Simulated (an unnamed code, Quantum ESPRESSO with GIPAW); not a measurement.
# NMR parameters of a model of germanate glass, Ge10Li6O23

Which local units give which NMR lines? A small periodic model is made and every site computed. The system is a germanate glass of 39 atoms, Ge10Li6O23.

## 1. Field gradients

Quadrupolar couplings follow from the ground-state density, with its shape near the nuclei restored by PAW, so they come from a single point.

This step: DFT, PBE, plane waves, PAW, scalar-relativistic, field gradients; PAW set soft_1, on the relaxed atoms.

File input.yaml:

```yaml
crystal:
  lattice:
    - [7.66185197, -0.11736574, 0.07468992]
    - [-0.11736574, 7.83454331, -0.00302229]
    - [0.07468992, -0.00302229, 7.73291878]
  atoms:
    - { symbol: Ge, position: [0.21201496, 0.56622038, 0.02087799] }
    - { symbol: Ge, position: [0.98743795, 0.90552849, 0.10424398] }
    - { symbol: Ge, position: [0.03929269, 0.04275834, 0.50526175] }
    - { symbol: Ge, position: [0.93807347, 0.43267278, 0.37933552] }
    - { symbol: Ge, position: [0.89668891, 0.6818109, 0.75430244] }
    - { symbol: Ge, position: [0.4965004, 0.45585988, 0.30375435] }
    - { symbol: Ge, position: [0.02411817, 0.2686088, 0.8662712] }
    - { symbol: Ge, position: [0.59863, 0.15399492, 0.76837773] }
    - { symbol: Ge, position: [0.47672461, 0.03669491, 0.39231071] }
    - { symbol: Ge, position: [0.47677699, 0.55677529, 0.6858915] }
    - { symbol: Li, position: [0.72273445, 0.81462397, 0.44955103] }
    - { symbol: Li, position: [0.17518224, 0.70312266, 0.41460795] }
    - { symbol: Li, position: [0.25657474, 0.91521765, 0.77517894] }
    - { symbol: Li, position: [0.68011704, 0.68833688, 0.13358886] }
    - { symbol: Li, position: [0.31692496, 0.17452845, 0.05907409] }
    - { symbol: Li, position: [0.44491056, 0.85533559, 0.04335426] }
    - { symbol: O, position: [0.98014073, 0.51952636, 0.89917536] }
    - { symbol: O, position: [0.82729078, 0.80047095, 0.97653961] }
    - { symbol: O, position: [0.52171405, 0.34046328, 0.66306464] }
    - { symbol: O, position: [1.00288797, 0.88108612, 0.68494394] }
    - { symbol: O, position: [0.06301575, 0.11117114, 0.04306571] }
    - { symbol: O, position: [0.67641385, 0.68189981, 0.67818528] }
    - { symbol: O, position: [0.56711681, 0.88643994, 0.25730598] }
    - { symbol: O, position: [0.2393729, 0.35501552, 0.93674826] }
    - { symbol: O, position: [0.62583026, 0.03425751, 0.56853163] }
    - { symbol: O, position: [0.11003383, 0.51165483, 0.24182261] }
    - { symbol: O, position: [0.98902563, 0.563508, 0.55892875] }
    - { symbol: O, position: [0.26252907, 0.96387926, 0.46073289] }
    - { symbol: O, position: [0.4451438, 0.04430931, 0.8948465] }
    - { symbol: O, position: [0.72829214, 0.50691974, 0.30200085] }
    - { symbol: O, position: [0.44777078, 0.56473007, 0.11093488] }
    - { symbol: O, position: [0.39837397, 0.58179579, 0.46916601] }
    - { symbol: O, position: [0.32958573, 0.66898374, 0.81359172] }
    - { symbol: O, position: [0.94884161, 0.88306866, 0.33552957] }
    - { symbol: O, position: [0.1893858, 0.79766762, 0.06712993] }
    - { symbol: O, position: [0.92056675, 0.20773784, 0.38674283] }
    - { symbol: O, position: [0.11376276, 0.19671265, 0.66630762] }
    - { symbol: O, position: [0.78954577, 0.2234442, 0.87119362] }
    - { symbol: O, position: [0.43931614, 0.23552278, 0.28029853] }
  symmetry: { detect: false }
kpoints:
  mp_grid: { grid: [2, 2, 2] }
scf:
  occupations: { method: fixed }
hamiltonian:
  xc: pbe
  pseudopotentials: { kind: paw, frozen_core: stored, paw: { folder: soft_1 } }
output:
  forces: true
  stress: true
  efg: { quadrupole_moments_barn: { Ge: -0.196, Li: -0.0401, O: -0.02558 } }
  write_density: true
  write_potential: true
  elf: true
  volumetric_format: npy
```

On the command line:

```
> dft run input.yaml --threads 4 --pin off --max-ram 16384MiB --backend cpu --events-out ev --progress --plain --runs-dir out
```

The program printed:

```text
[... set-up, SCF cycles and energies left out ...]
--- PAW observables at the nuclei: V_zz in 10²¹ V/m², potentials from the cell's mean, atoms counted from 1 ---
  atom   1  Ge V_zz =   -11.308709   η = 0.3069   by run symmetry: not_imposed   C_q = +53.5949 MHz
            electrostatic potential = -4318.327002 V   contact ρ = none
  atom   2  Ge V_zz =    +4.611239   η = 0.7451   by run symmetry: not_imposed   C_q = -21.8539 MHz
            electrostatic potential = -4318.464045 V   contact ρ = none
  atom   3  Ge V_zz =    +8.608435   η = 0.3779   by run symmetry: not_imposed   C_q = -40.7976 MHz
            electrostatic potential = -4317.990641 V   contact ρ = none
  atom   4  Ge V_zz =    +6.493018   η = 0.9274   by run symmetry: not_imposed   C_q = -30.7721 MHz
            electrostatic potential = -4318.308212 V   contact ρ = none
  atom   5  Ge V_zz =    -4.770745   η = 0.5992   by run symmetry: not_imposed   C_q = +22.6098 MHz
            electrostatic potential = -4318.037165 V   contact ρ = none
  atom   6  Ge V_zz =    +4.532056   η = 0.2752   by run symmetry: not_imposed   C_q = -21.4786 MHz
            electrostatic potential = -4317.856288 V   contact ρ = none
  atom   7  Ge V_zz =    +6.683228   η = 0.9212   by run symmetry: not_imposed   C_q = -31.6735 MHz
            electrostatic potential = -4318.332203 V   contact ρ = none
  atom   8  Ge V_zz =    -9.170672   η = 0.7453   by run symmetry: not_imposed   C_q = +43.4622 MHz
            electrostatic potential = -4318.596043 V   contact ρ = none
  atom   9  Ge V_zz =    -6.731785   η = 0.5771   by run symmetry: not_imposed   C_q = +31.9037 MHz
            electrostatic potential = -4318.326686 V   contact ρ = none
  atom  10  Ge V_zz =    -9.175716   η = 0.2860   by run symmetry: not_imposed   C_q = +43.4861 MHz
            electrostatic potential = -4318.216577 V   contact ρ = none
  atom  11  Li V_zz =    -0.186124   η = 0.7130   by run symmetry: not_imposed   C_q = +0.1805 MHz
            electrostatic potential = -169.294757 V   contact ρ = none
  atom  12  Li V_zz =    +0.093743   η = 0.6849   by run symmetry: not_imposed   C_q = -0.0909 MHz
            electrostatic potential = -169.464723 V   contact ρ = none
  atom  13  Li V_zz =    +0.230508   η = 0.9758   by run symmetry: not_imposed   C_q = -0.2235 MHz
            electrostatic potential = -169.328418 V   contact ρ = none
  atom  14  Li V_zz =    -0.185174   η = 0.8500   by run symmetry: not_imposed   C_q = +0.1795 MHz
            electrostatic potential = -169.566408 V   contact ρ = none
  atom  15  Li V_zz =    -0.132237   η = 0.6586   by run symmetry: not_imposed   C_q = +0.1282 MHz
            electrostatic potential = -170.339105 V   contact ρ = none
  atom  16  Li V_zz =    +0.301088   η = 0.4971   by run symmetry: not_imposed   C_q = -0.2919 MHz
            electrostatic potential = -169.853349 V   contact ρ = none
  atom  17  O  V_zz =   -12.194849   η = 0.6328   by run symmetry: not_imposed   C_q = +7.5428 MHz
            electrostatic potential = -620.777899 V   contact ρ = none
  atom  18  O  V_zz =   +12.324853   η = 0.6753   by run symmetry: not_imposed   C_q = -7.6232 MHz
            electrostatic potential = -621.189929 V   contact ρ = none
  atom  19  O  V_zz =   +13.368381   η = 0.5597   by run symmetry: not_imposed   C_q = -8.2686 MHz
            electrostatic potential = -620.809773 V   contact ρ = none
  atom  20  O  V_zz =   +14.188646   η = 0.5293   by run symmetry: not_imposed   C_q = -8.7760 MHz
            electrostatic potential = -621.105630 V   contact ρ = none
  atom  21  O  V_zz =   +12.656535   η = 0.4334   by run symmetry: not_imposed   C_q = -7.8283 MHz
            electrostatic potential = -621.159812 V   contact ρ = none
  atom  22  O  V_zz =   +13.131046   η = 0.7038   by run symmetry: not_imposed   C_q = -8.1218 MHz
            electrostatic potential = -620.685533 V   contact ρ = none
  atom  23  O  V_zz =   +11.891643   η = 0.2633   by run symmetry: not_imposed   C_q = -7.3552 MHz
            electrostatic potential = -621.890565 V   contact ρ = none
  atom  24  O  V_zz =   -10.032760   η = 0.8329   by run symmetry: not_imposed   C_q = +6.2055 MHz
            electrostatic potential = -621.796080 V   contact ρ = none
  atom  25  O  V_zz =   +11.911493   η = 0.8258   by run symmetry: not_imposed   C_q = -7.3675 MHz
[...]
atom  26  O  V_zz =   +13.979058   η = 0.2586   by run symmetry: not_imposed   C_q = -8.6464 MHz
[...]
atom  27  O  V_zz =   +13.785231   η = 0.3724   by run symmetry: not_imposed   C_q = -8.5265 MHz
[...]
atom  28  O  V_zz =   +12.321899   η = 0.5057   by run symmetry: not_imposed   C_q = -7.6214 MHz
[...]
atom  29  O  V_zz =   +11.917446   η = 0.0762   by run symmetry: not_imposed   C_q = -7.3712 MHz
[...]
atom  30  O  V_zz =   +13.021585   η = 0.5320   by run symmetry: not_imposed   C_q = -8.0541 MHz
[...]
atom  31  O  V_zz =   +10.792839   η = 0.9124   by run symmetry: not_imposed   C_q = -6.6756 MHz
[...]
atom  32  O  V_zz =   +10.967848   η = 0.9277   by run symmetry: not_imposed   C_q = -6.7839 MHz
            electrostatic potential = -620.508352 V   contact ρ = none
  atom  33  O  V_zz =   +11.664337   η = 0.6645   by run symmetry: not_imposed   C_q = -7.2146 MHz
            electrostatic potential = -621.072061 V   contact ρ = none
  atom  34  O  V_zz =   +12.236881   η = 0.7149   by run symmetry: not_imposed   C_q = -7.5688 MHz
            electrostatic potential = -620.830218 V   contact ρ = none
  atom  35  O  V_zz =   +10.418201   η = 0.8024   by run symmetry: not_imposed   C_q = -6.4439 MHz
            electrostatic potential = -621.043234 V   contact ρ = none
  atom  36  O  V_zz =   +14.296955   η = 0.3622   by run symmetry: not_imposed   C_q = -8.8430 MHz
            electrostatic potential = -621.036879 V   contact ρ = none
  atom  37  O  V_zz =   +12.621957   η = 0.5325   by run symmetry: not_imposed   C_q = -7.8070 MHz
            electrostatic potential = -621.474486 V   contact ρ = none
  atom  38  O  V_zz =   +15.542251   η = 0.3322   by run symmetry: not_imposed   C_q = -9.6132 MHz
            electrostatic potential = -621.202076 V   contact ρ = none
  atom  39  O  V_zz =   +13.439328   η = 0.6323   by run symmetry: not_imposed   C_q = -8.3125 MHz
            electrostatic potential = -620.056653 V   contact ρ = none
--- Band table (eV; the first three rows and the last of 8) ---
  k-point 0: bands = ["-38.3154", "-38.2190", "-38.1801", "-38.0796", "-37.8329", "-37.4372", "-19.4528", "-19.4386", "-19.4032", "-19.2221", "-19.1957", "-19.1777", "-19.1518", "-19.1360", "-19.1110", "-19.0593", "-19.0452", "-19.0345", "-19.0246", "-19.0158", "-19.0076", "-18.9653", "-18.9618", "-18.9547", "-18.9355", "-18.9306", "-18.9270", "-18.9179", "-18.9021", "-18.8695", "-18.8529", "-18.8509", "-18.8424", "- [...]
  k-point 1: bands = ["-38.3154", "-38.2190", "-38.1801", "-38.0796", "-37.8329", "-37.4372", "-19.4527", "-19.4390", "-19.4033", "-19.2221", "-19.1955", "-19.1778", "-19.1514", "-19.1357", "-19.1110", "-19.0589", "-19.0452", "-19.0350", "-19.0237", "-19.0162", "-19.0079", "-18.9654", "-18.9620", "-18.9534", "-18.9354", "-18.9303", "-18.9277", "-18.9181", "-18.9023", "-18.8715", "-18.8529", "-18.8524", "-18.8424", "- [...]
  k-point 2: bands = ["-38.3154", "-38.2190", "-38.1801", "-38.0796", "-37.8329", "-37.4372", "-19.4528", "-19.4386", "-19.4033", "-19.2221", "-19.1957", "-19.1777", "-19.1516", "-19.1362", "-19.1110", "-19.0574", "-19.0467", "-19.0346", "-19.0259", "-19.0141", "-19.0077", "-18.9650", "-18.9619", "-18.9547", "-18.9356", "-18.9289", "-18.9195", "-18.9173", "-18.9016", "-18.8780", "-18.8680", "-18.8529", "-18.8430", "- [...]
  k-point 7: bands = ["-38.3154", "-38.2190", "-38.1801", "-38.0796", "-37.8329", "-37.4372", "-19.4527", "-19.4389", "-19.4033", "-19.2221", "-19.1955", "-19.1781", "-19.1513", "-19.1362", "-19.1111", "-19.0588", "-19.0467", "-19.0335", "-19.0250", "-19.0144", "-19.0079", "-18.9645", "-18.9624", "-18.9525", "-18.9358", "-18.9296", "-18.9180", "-18.9154", "-18.9017", "-18.8768", "-18.8670", "-18.8529", "-18.8429", "- [...]
```

The job ended after 10 s (4 threads of Intel Xeon 6975P-C (Granite Rapids), shared host; peak memory 2.1 GiB).

The largest coupling is 53.6 MHz, on Ge1 (Ge[6]).

## 2. Ground state in pw.x

gipaw.x reads the ground state of pw.x, so the SCF is repeated there with files that carry the core reconstruction and a tight threshold. One k-point at (¼, ¼, ¼) stands for the zone, which converges faster than Γ at the same cost.

A patched development version of Quantum ESPRESSO. The PAW files were made with ld1.x from the pslibrary 1.0.0 recipes, with GIPAW reconstruction switched on.

File scf.in:

```
&control
  calculation = 'scf'
  prefix = 'x'
  outdir = './tmp/'
  pseudo_dir = './'
/
&system
  ibrav = 0
  nat = 39
  ntyp = 3
  ecutwfc = 50
  ecutrho = 330
  nbnd = 148
  nosym = .true.
/
&electrons
  conv_thr = 1.0d-09
  mixing_beta = 0.7
  electron_maxstep = 100
/
ATOMIC_SPECIES
  Ge 72.630 Ge.pbe-dn-kjpaw_psl.1.0.0-gipaw.UPF
  Li 6.940 Li.pbe-sl-kjpaw_psl.1.0.0-gipaw.UPF
  O 15.999 O.pbe-n-kjpaw_psl.1.0.0-gipaw.UPF
CELL_PARAMETERS angstrom
  7.66185197 -0.11736574 0.07468992
  -0.11736574 7.83454331 -0.00302229
  0.07468992 -0.00302229 7.73291878
ATOMIC_POSITIONS crystal
  Ge 0.21201496 0.56622038 0.02087799
  Ge 0.98743795 0.90552849 0.10424398
  Ge 0.03929269 0.04275834 0.50526175
  Ge 0.93807347 0.43267278 0.37933552
  Ge 0.89668891 0.68181090 0.75430244
  Ge 0.49650040 0.45585988 0.30375435
  Ge 0.02411817 0.26860880 0.86627120
  Ge 0.59863000 0.15399492 0.76837773
  Ge 0.47672461 0.03669491 0.39231071
  Ge 0.47677699 0.55677529 0.68589150
  Li 0.72273445 0.81462397 0.44955103
  Li 0.17518224 0.70312266 0.41460795
  Li 0.25657474 0.91521765 0.77517894
  Li 0.68011704 0.68833688 0.13358886
  Li 0.31692496 0.17452845 0.05907409
  Li 0.44491056 0.85533559 0.04335426
  O 0.98014073 0.51952636 0.89917536
  O 0.82729078 0.80047095 0.97653961
  O 0.52171405 0.34046328 0.66306464
  O 1.00288797 0.88108612 0.68494394
  O 0.06301575 0.11117114 0.04306571
  O 0.67641385 0.68189981 0.67818528
  O 0.56711681 0.88643994 0.25730598
  O 0.23937290 0.35501552 0.93674826
  O 0.62583026 0.03425751 0.56853163
  O 0.11003383 0.51165483 0.24182261
  O 0.98902563 0.56350800 0.55892875
  O 0.26252907 0.96387926 0.46073289
  O 0.44514380 0.04430931 0.89484650
  O 0.72829214 0.50691974 0.30200085
  O 0.44777078 0.56473007 0.11093488
  O 0.39837397 0.58179579 0.46916601
  O 0.32958573 0.66898374 0.81359172
  O 0.94884161 0.88306866 0.33552957
  O 0.18938580 0.79766762 0.06712993
  O 0.92056675 0.20773784 0.38674283
  O 0.11376276 0.19671265 0.66630762
  O 0.78954577 0.22344420 0.87119362
  O 0.43931614 0.23552278 0.28029853
K_POINTS crystal
  1
  0.25 0.25 0.25 1
```

On the command line:

```
> mpirun -np 4 pw.x -in scf.in > scf.out
```

The program printed:

```text
bravais-lattice index     =            0
     lattice parameter (alat)  =      14.4812  a.u.
     unit-cell volume          =    3131.4602 (a.u.)^3
     number of atoms/cell      =           39
     number of atomic types    =            3
     number of electrons       =       296.00
     number of Kohn-Sham states=          148
     kinetic-energy cutoff     =      50.0000  Ry
     charge density cutoff     =     330.0000  Ry
     scf convergence threshold =      1.0E-09
     mixing beta               =       0.7000
     number of iterations used =            8  plain     mixing
     Exchange-correlation= SLA-PW-PBX-PBC
                           (   1   4   3   4   0   0   0)
[...]
Ge               14.00    72.63000     Ge( 1.00)
     Li                3.00     6.94000     Li( 1.00)
     O                 6.00    15.99900     O ( 1.00)

     No symmetry found
[...]
number of k points=     1
[...]
Dense  grid:   316965 G-vectors     FFT dimensions: (  90,  90,  90)

     Smooth grid:   149555 G-vectors     FFT dimensions: (  72,  72,  72)

     Check: negative core charge=   -0.000004

     Initial potential from superposition of free atoms

     starting charge     295.9647, renormalised to     296.0000
     Starting wfcs are  212 randomized atomic wfcs

     Self-consistent Calculation

     iteration #  1     ecut=    50.00 Ry     beta= 0.70
     Davidson diagonalization with overlap
     ethr =  1.00E-02,  avg # of iterations =  1.0

     total energy              =   -4199.19246417 Ry
     estimated scf accuracy    <      10.78036204 Ry

     iteration #  2     ecut=    50.00 Ry     beta= 0.70
     Davidson diagonalization with overlap
     ethr =  3.64E-03,  avg # of iterations =  6.0

     total energy              =   -4203.54099588 Ry
     estimated scf accuracy    <      11.01396490 Ry

     iteration #  3     ecut=    50.00 Ry     beta= 0.70
     Davidson diagonalization with overlap
     ethr =  3.64E-03,  avg # of iterations =  2.0

     total energy              =   -4202.94938383 Ry
     estimated scf accuracy    <       2.42550985 Ry

     iteration #  4     ecut=    50.00 Ry     beta= 0.70
     Davidson diagonalization with overlap
     ethr =  8.19E-04,  avg # of iterations =  6.0

     total energy              =   -4205.72856962 Ry
     estimated scf accuracy    <       2.93564767 Ry

     iteration #  5     ecut=    50.00 Ry     beta= 0.70
     Davidson diagonalization with overlap
     ethr =  8.19E-04,  avg # of iterations =  1.0

     total energy              =   -4204.77947765 Ry
     estimated scf accuracy    <       1.85309411 Ry

     iteration #  6     ecut=    50.00 Ry     beta= 0.70
     Davidson diagonalization with overlap
     ethr =  6.26E-04,  avg # of iterations =  4.0

     total energy              =   -4205.32929420 Ry
     estimated scf accuracy    <       0.09007600 Ry

[...]
total energy              =   -4205.38938908 Ry
[...]
iteration # 34     ecut=    50.00 Ry     beta= 0.70
     Davidson diagonalization with overlap
     ethr =  8.87E-12,  avg # of iterations =  2.0

     total energy              =   -4205.38938907 Ry
     estimated scf accuracy    <       0.00000002 Ry

     iteration # 35     ecut=    50.00 Ry     beta= 0.70
     Davidson diagonalization with overlap
     ethr =  5.48E-12,  avg # of iterations =  2.0

     total energy              =   -4205.38938907 Ry
     estimated scf accuracy    <          5.3E-09 Ry

     iteration # 36     ecut=    50.00 Ry     beta= 0.70
     Davidson diagonalization with overlap
     ethr =  1.80E-12,  avg # of iterations =  7.0

     End of self-consistent calculation
     [one-electron energies left out]

!    total energy              =   -4205.38938908 Ry
     total all-electron energy =    -45533.434491 Ry
     estimated scf accuracy    <          7.7E-10 Ry

     The total energy is the sum of the following terms:
     one-electron contribution =   -1972.39756067 Ry
     hartree contribution      =    1172.73269109 Ry
     xc contribution           =    -587.83869261 Ry
     ewald contribution        =   -1430.13308688 Ry
     one-center paw contrib.   =   -1387.75274000 Ry

     convergence has been achieved in  36 iterations
[...]
JOB DONE.
```

(Part 1 of 2 ends here.)

[Banner, clock, file and message-heading lines were taken out of the pw.x and gipaw.x logs.]

[Logs are printed without paths, hosts, clocks, repeated set-up lines and the standing remarks that a program may print on its own settings, such as how far it seeks lower states.]

[Hosts, paths, dates, database ids (printed as entryN), source tags and the programs' standing remarks are cut or masked in the printed files.]

[Where a shifted k mesh is named, it is that of the shielding runs; field gradients and relaxations by the unnamed code can have run on the unshifted mesh.]

[This study's Quantum ESPRESSO runs used a patched development version (8.0dev).]
